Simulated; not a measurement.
# The self-interstitial Si_i (6-fold void) in SiC (F-43m) at charge +3, part 2 of 2

Wanted: the geometry of Si_i (6-fold void) at charge +3 in SiC (F-43m), and the states that it brings. We take a cell of 54 host atoms with 1 Si put in.

Plane-wave PAW DFT, r2SCAN; relaxation and single points of a defect supercell at fixed charge in a uniform background.

So far. Step 2 (Relaxing the atoms, r2SCAN): Among the atoms that came to bonding distance: Si1–Si55 2.38 Å (from 2.83); C2–Si55 1.84 Å (from 2.83); Si7–Si55 2.37 Å (from 2.83).

**3. Levels and charges at this geometry**

Level of this step: plane-wave PAW DFT, r2SCAN; single point of a charged defect supercell on the structure relaxed with r2SCAN; PAW set soft_1.

This run also reports how far each state near the gap is spread, and the spin density at the nuclei.

The input, qp3_M1.point/input.yaml:

```yaml
crystal:
  checkpoint: "../qp3_M1.relax.run"
  host: checkpoint
total_charge: 3
basis:
  ecutwfc: 500
  xc_grid: 2
hamiltonian:
  xc: r2scan
  pseudopotentials: { kind: paw, paw: { folder: soft_1 } }
kpoints:
  mp_grid: { grid: [2, 2, 2], shift: [0.5, 0.5, 0.5] }
magnetization:
  spin_polarized: true
  initial_magnetization: 1
  spin_locking: { lock_magnetization: hard }
scf:
  occupations: { method: fixed }
  max_iter: 80
output:
  forces: true
  eigenvalues: true
  charged_corrections:
    epsilon: 7.06
    static_epsilon: 10.43
    defect_position: [0.208333, 0.208333, 0.708333]
  eigenstates: { localisation: true }
  populations: true
  efg: {}
  band_densities: [{ bands: [v1, v1] }, { bands: [c1, c1] }]
  write_density: true
  write_potential: true
  volumetric_format: npy
  elf: true
checkpoint:
  read: "../qp3_M1.relax.run"
  write: "../qp3_M1.point.run"
  compress: false
  write_wavefunctions: false
  write_every: 100000
```

Launch:

```sh
$ dft run input.yaml --threads 4 --pin off --max-ram 7536MiB --backend cpu --events-out ev --progress --plain --runs-dir out
```

Numbers of over 12 decimals in the logs are rounded to 6 here.

The program printed:

```text
[...]
Warning: at least one further symmetry operation maps every atom of the structure, as the run holds it, onto an atom to within 2.96e-5 (fractional), and is not used: no operation is sought that the atoms, as the run holds them, miss by more than 2.00e-5, [...]
[...]
crystal.checkpoint: the structure is that of <dir>, a `relax` run, at its step 10: its result, under r2scan at a charge of 3 e; 55 atoms read, 0 with a starting moment; crystal.structure_sha256 for this input is
[...]
Crystal: 55 atoms, lattice volume = 558.142 Å³
Basis set: ecut = 500 eV, 14163 PW (Γ), exchange–correlation on 144×144×144 points (8 copies of the dense FFT grid, shifted against one another)
Bands: 164, of which v1, the nominal top of the filled ones, is band 109 counted from 1 (108 counted from 0)
Symmetry: 1 space group operations
[...]
k-points: 4 of 8 (time reversal used)
[...]
Stability of the state it starts from, as read at its close in the collinear treatment: not read, because the mixer in use, unlike msr1, does not test its closes by its own steps (another_mixer); its run was given moments
Starting moments: Σ|m| = 1 μB on 55 of 55 sites; this step starts from the density that it was given
[...]
SCF iter   1: F=—  HF=-24731.130891 eV  |F-HF|=—  |Δ(HF+E_count)|=         —  Δρ=3.31e-7 (↑3.29e-7 ↓3.31e-7)  dr2=1.75e-9  dr2_τ=8.67e-12  dr2_m=9.54e-13  M=1.000 μB ∫|m|=1.050 μB  β_m=1.20  ethr=2.59e-12  ⟨swp⟩=3.5  Hψ=3068  notcnv=0
[...]
SCF iter   2: F=-24731.130891 eV  HF=-24731.130891 eV  |F-HF|=5.02e-10  |Δ(HF+E_count)|=  3.35e-10  Δρ=2.48e-7 (↑2.47e-7 ↓2.48e-7)  dr2=9.94e-10  dr2_τ=4.83e-12  dr2_m=6.03e-14  M=1.000 μB ∫|m|=1.050 μB  ethr=1.00e-12  ⟨swp⟩=6.0  Hψ=5464  notcnv=0
SCF 1 converged in 2 iterations: F = -24731.130891 eV  dr2 = 9.94e-10
[...]
this state was not tested for a lower state beside it, because the mixer in use, unlike msr1, does not test its closes by its own steps (another_mixer; see scf.mixing.algorithm and scf.lower_state_search)
SCF converged after 2 iterations
Magnetization: 1.0000 μB (109.0000 up, 108.0000 down)
Absolute magnetization: 1.0545 μB (∫|ρ↑−ρ↓|, with the PAW one-centre terms)
[...]
Per-site moments (μB) at R_I (Å): [(0.00670349, 0.747180), (0.00407025, 0.757433), (0.00926873, 0.773217), [... 52 left out ...]
Free energy (F): -24731.130891 eV
[...]
Internal energy: -24731.130891 eV  (E = F + TS)
E sigma→0 (E₀):  -24731.130891 eV
Fermi energy:    11.797183 (↑ 11.949268, ↓ 9.518628) eV
[...]
--- Forces (eV/Å), atoms counted from 1 ---
  atom   1  Si    -0.00114902     0.00506468     0.00057965
  atom   2  C      0.00489005     0.00456395    -0.00287277
  [... 3 atoms left out ...]
  atom   6  C     -0.00803697    -0.00868102    -0.00329829
  [... 4 atoms left out ...]
  atom  11  Si    -0.00178190    -0.01410858     0.00339856
  atom  12  C      0.00327475    -0.00709455     0.00885280
  [... 10 atoms left out ...]
  atom  23  Si    -0.01528959    -0.00247849     0.00342780
  atom  24  C     -0.00820158     0.00299798     0.01016147
  [... 2 atoms left out ...]
  atom  27  Si    -0.00416097    -0.00461465    -0.00852271
  atom  28  C      0.01308742     0.01264655     0.00380235
  atom  29  Si     0.00512890     0.00393850     0.01359570
  [... 25 atoms left out ...]
  atom  55  Si     0.01459988     0.01367636    -0.01511515
  max |Σ_I F_I| component: 6.94e-3 eV/Å
--- PAW observables at the nuclei: V_zz in 10²¹ V/m², potentials from the cell's mean, atoms counted from 1 ---
  [... 2 lines on atoms farther from the defect left out ...]
  atom   2  C  V_zz =    +0.132403   η = 0.0876   by run symmetry: allowed
            electrostatic potential = -417.503552 V   contact ρ = 865.984781 e/Å³   contact ρ_s (e/Å³): all electrons +0.303090, valence +0.282024
  [... 6 lines on atoms farther from the defect left out ...]
  atom   6  C  V_zz =    +0.129501   η = 0.0424   by run symmetry: allowed
[...]
atom  11  Si V_zz =    -6.448574   η = 0.5259   by run symmetry: allowed
[...]
atom  12  C  V_zz =    +0.128003   η = 0.1110   by run symmetry: allowed
[...]
atom  23  Si V_zz =    -6.447392   η = 0.5259   by run symmetry: allowed
[...]
atom  24  C  V_zz =    +0.127727   η = 0.1163   by run symmetry: allowed
[...]
atom  27  Si V_zz =    -0.650986   η = 0.0336   by run symmetry: allowed
[...]
atom  28  C  V_zz =    +0.265807   η = 0.6965   by run symmetry: allowed
[...]
atom  29  Si V_zz =    -6.384918   η = 0.5643   by run symmetry: allowed
[...]
atom  55  Si V_zz =    -0.405276   η = 0.0389   by run symmetry: allowed
[...]
--- Charged-cell corrections in eV (Makov–Payne, q = +3.000 e, ε = 7.060 of the electrons, 10.430 with the ions) ---
[...]
E_corr1          = +3.219717  (monopole, q²α_M/2εL)
  F Makov-Payne    = n/a  (the rows are of the electrons' constant alone; dft place-levels tells what screens the charge)
[...]
--- Band table (eV; the first three rows and the last of 8) ---
[...]
[... further k-points left out ...]
--- Löwdin populations: 55 sites ---
  site symbol       q [e]    m [muB]
     0     Si      2.8847     0.0363
     1      C      4.9195     0.0149
  [... 3 atoms left out ...]
     5      C      4.9270     0.0232
  [... 4 atoms left out ...]
    10     Si      2.8848     0.0362
    11      C      4.9192     0.0148
  [... 10 atoms left out ...]
    22     Si      2.8848     0.0363
    23      C      4.9193     0.0148
  [... 2 atoms left out ...]
    26     Si      2.8920     0.0157
    27      C      4.9547     0.0064
    28     Si      2.8804     0.0277
  [... 25 atoms left out ...]
    54     Si      2.7812     0.0709
  spilling = 0.011355 (of n_electrons = 217.000000)
--- Band densities, each state counted as filled ---
  window                                       electrons  max residual (eV)  cut levels
  bands: [v1, v1]                    1.000000 + 1.000000             7.1e-6           0
  bands: [c1, c1]                    1.000000 + 1.000000             4.6e-5           0
```

Elapsed: 22 s, on 4 threads of Intel Xeon Gold 6455B (Sapphire Rapids), shared host; peak memory 2.8 GiB; 86 s of CPU time.

From eigenstates.tsv, first k-point; energies on the run's zero. The participation number counts the atoms that a state is spread over, of 55; bands count from 0.

```tsv
spin	band	energy (eV)	occupation	participation	largest share on	share
down	102	8.818	1.00	35.6	C4	0.04
down	103	8.913	1.00	28.0	C52	0.09
down	104	8.974	1.00	37.3	C52	0.06
down	105	8.974	1.00	37.3	C52	0.06
down	106	9.518	1.00	31.7	C50	0.07
down	107	9.519	1.00	31.7	C46	0.07
down	108	12.156	0.00	32.7	Si55	0.08
down	109	12.249	0.00	43.6	Si55	0.05
down	110	12.251	0.00	43.7	Si55	0.05
down	111	12.781	0.00	35.6	Si55	0.08
down	112	13.058	0.00	43.6	Si3	0.04
up	103	8.897	1.00	27.8	C52	0.10
up	104	8.967	1.00	37.4	C52	0.06
up	105	8.967	1.00	37.4	C52	0.06
up	106	9.510	1.00	31.7	C50	0.07
up	107	9.510	1.00	31.6	C46	0.07
up	108	11.949	1.00	30.9	Si55	0.08
up	109	12.142	0.00	43.0	Si55	0.05
up	110	12.144	0.00	43.1	Si55	0.05
up	111	12.670	0.00	35.1	Si55	0.08
up	112	12.959	0.00	43.0	Si3	0.05
up	113	12.960	0.00	43.0	Si41	0.04
```

Löwdin populations of the atoms near the centre, and their excess over far atoms of the same element, which can also hold differences between inequivalent host sites (the log counts sites from 0):

```tsv
atom	distance from the centre (Å)	electrons	excess
Si55	0.93	2.781	-0.123
C6	1.76	4.927	-0.023
C24	1.76	4.919	-0.030
C12	1.76	4.919	-0.030
Si29	1.98	2.880	-0.024
Si23	1.99	2.885	-0.019
Si11	1.99	2.885	-0.019
C2	2.76	4.919	-0.030
```

The atoms' spheres hold 0.18 of the 1 μB, none over 0.02 μB.

Contact couplings A = (2/3) μ0 ge μB gN μN ρs / (2S h), for each element's most abundant magnetic isotope:

```tsv
atom	isotope	distance from the centre (Å)	contact spin density (e/Å³)	A (MHz)
Si55	29Si	0.93	0.838	-110.4
C6	13C	1.76	0.343	57.2
C2	13C	2.76	0.303	50.5
C12	13C	1.76	0.302	50.2
C24	13C	1.76	0.301	50.2
Si3	29Si	4.75	0.255	-33.6
Si41	29Si	3.62	0.255	-33.5
Si17	29Si	3.62	0.254	-33.5
C32	13C	4.20	0.139	23.1
C28	13C	2.87	0.139	23.1
```

Spin density in the ab plane at fractional z = 0.708, through the centre, with atoms of Si and C within 0.45 Å of it.

Values in units of 1e-3 e/Å³, 13 rows by 16 columns, each cell a mean:
```
 0.8  1.1  1.4  3.0  4.0  1.6  1.5  4.0  5.1  8.0  5.0  0.6  1.5  2.4  2.6  1.4
 0.2  1.1  1.5  2.1  3.3  1.7  0.1  3.1  3.9  4.4  3.8 -0.2  1.4  3.7  3.8  2.4
 0.2  0.7  1.1  0.9  1.0  0.4 -0.8  0.1  1.0  1.0  0.3 -0.8  0.1  2.0  2.8  1.8
 0.7  1.3  0.2 -0.1  0.3  0.0  0.1  0.0 -0.3  0.2  0.9  1.0 -0.2 -0.9  0.1  0.6
 2.1  2.1  1.1  0.7  1.2  1.0  0.4  0.3  0.7  1.9  2.3  1.1  0.1  1.3  5.2  4.9
 1.8  0.6  1.7  1.6  1.3  0.3  0.1  0.4  0.7  1.3  1.6  0.1  0.3  2.2  5.4  7.4
 0.4  0.1  4.1  3.3  2.0  0.4  0.4  1.1  0.6  0.5  0.4 -0.1 -0.1  2.1  4.4  4.2
 0.4  0.1  5.3  3.4  2.0  0.7  0.7  0.9  0.3  0.2  0.3  0.2 -0.6 -0.4  1.6  2.3
 0.2  0.5  1.3  0.3 -0.3  0.3  0.6  0.8  0.2  0.5  1.1  0.1  0.0  1.0  1.9  1.5
 0.6  1.1  5.3  7.2  3.6 -0.4  1.5  2.9  1.7  1.3  1.1  0.3  0.6  1.8  3.9  3.8
 2.0  0.8  3.6  8.3  5.9  0.7  3.5  5.2  2.5  1.5  0.7 -0.2  0.5  1.4  1.9  2.2
 3.4  5.5  2.2  1.4  2.5  0.9  1.4  2.8  0.9  1.4  1.8  1.1  0.8  1.2  1.4  1.1
 1.2  3.5  3.3  0.8  0.6  0.2  0.1 -0.1  0.6  1.8  2.1  0.9  0.2  0.2  0.4  1.0
```
Columns run along a (9.2 Å), rows up along b (9.2 Å). Atoms in or near the plane, at fractional coordinates: Si at (0.00, 0.00), C at (0.09, 0.09), Si at (0.99, 0.35), C at (0.09, 0.41), Si at (0.00, 0.67), C at (0.08, 0.75), Si at (0.35, 0.99), C at (0.41, 0.09), Si at (0.35, 0.35), C at (0.42, 0.42), Si at (0.33, 0.67), C at (0.42, 0.75), Si at (0.67, 0.00), C at (0.75, 0.09) and more.

ELF in the ab plane at fractional z = 0.708, through the centre, with atoms of Si and C within 0.45 Å of it. It is the smooth field of the valence electrons, not physical close to the nuclei.

Ten even steps from '0' (0.06) to '9' (0.92), each cell a mean:
```
23556663124666542225666642
66421123454321124664322234
99851014899730016999620027
89974104799973015899852026
87677524787677325876776336
97348854796368845885389736
89769983599679963798689944
58988983269989972379889952
24666663124666752235666742
55432223565422224664322234
89740004899730016998620026
89974104799973015899852026
88787524786677425876686336
97458854896369845884389746
89758983599779963798689844
58878884258988972379889841
25666664224666652235666631
66544445565432224664322235
99753235799730015999620026
89876335789862015899852026
87567645775686325876776326
98448865785379736884389745
89878975689789953798689953
48988984269888962379889952
```
Columns run along a (9.2 Å), rows up along b (9.2 Å). Atoms in or near the plane, at fractional coordinates: Si at (0.00, 0.00), C at (0.09, 0.09), Si at (0.99, 0.35), C at (0.09, 0.41), Si at (0.00, 0.67), C at (0.08, 0.75), Si at (0.35, 0.99), C at (0.41, 0.09), Si at (0.35, 0.35), C at (0.42, 0.42), Si at (0.33, 0.67), C at (0.42, 0.75), Si at (0.67, 0.00), C at (0.75, 0.09) and more.

Electrostatic potential energy in the ab plane at fractional z = 0.708, through the centre, with atoms of Si and C within 0.45 Å of it. With pseudopotentials it is smooth inside the atoms' cores, unlike the true potential.

Ten even steps from '0' (-33 eV) to '9' (12 eV), each cell a mean:
```
22799972113899851224899732
22699985213799985224899973
66899998755799998767899998
86799999976799999876899999
73148999962269999841389999
73005877771027877850048767
46325742366226732465237522
24778842226778722237778522
22799962223899852225899732
23699986323799985225899974
77899999766899998767899998
87799999976799999866899999
83258999961169999841389999
83005876772017877850047767
66314852245326732464247423
26767862125778722237788411
14788874113799852225899731
35787787534799984225899974
77887678877899998767899998
86688778876799999876899999
83137888851269999841389999
84005888861027877850048877
57424875576237742465237523
25888852137888731237888512
```
Columns run along a (9.2 Å; values clipped at the 3rd and 97th percentile), rows up along b (9.2 Å). Atoms in or near the plane, at fractional coordinates: Si at (0.00, 0.00), C at (0.09, 0.09), Si at (0.99, 0.35), C at (0.09, 0.41), Si at (0.00, 0.67), C at (0.08, 0.75), Si at (0.35, 0.99), C at (0.41, 0.09), Si at (0.35, 0.35), C at (0.42, 0.42), Si at (0.33, 0.67), C at (0.42, 0.75), Si at (0.67, 0.00), C at (0.75, 0.09) and more.

**4. What came out**

* charge: +3
* total moment: 1.00 μB, locked in the input
* energy gained in the first finished relaxation of this state as set up: 12.07 eV, from the start as set up
* largest displacement from the places given at the start: 0.93 Å
* neighbours of Si55: C 1.83, C 1.84, C 1.84, C 1.84, Si 2.37, Si 2.37, Si 2.37, Si 2.38, Si 2.38, Si 2.38 Å
* states at the filling edge: highest filled above lowest empty

**Reading.** At charge +3 the cell relaxes by 12.07 eV from its start (a figure that depends in part on that start) in its first finished relaxation; after the last one (r2SCAN) atoms stand up to 0.93 Å from the places given at the start. The energy fell by 12.070 eV from the randomly displaced start; against the sites as typed, Si55 ends farthest off, by 0.93 Å, once the mean shift is taken out. Si55 ends 0.93 Å from where it was put, so the defect's name tells the start alone. Under r2SCAN at a 2×2×2 shifted mesh, the highest filled level lies above the lowest empty one, over k-points or spin channels, which fixed occupations don't describe. Under r2SCAN the spin or a carrier reads as spread out; as far as it is, those hyperfine couplings shrink as the cell grows and aren't those of a centre alone. Keep in mind: r2SCAN makes the gap too small and tends to spread out bound carriers.

[Logs are printed without paths, hosts, clocks, repeated set-up lines and the standing remarks that a program may print on its own settings, such as how far it seeks lower states.]

[Hosts, paths, dates, database ids (printed as entryN), source tags and the programs' standing remarks are cut or masked in the printed files.]

[A defect's name tells the site on which it was built; relaxed atoms can leave that site.]

[For some hosts the program warned that the k-mesh of the response run may be too coarse for force constants and the static dielectric constant; such warnings are not shown here.]
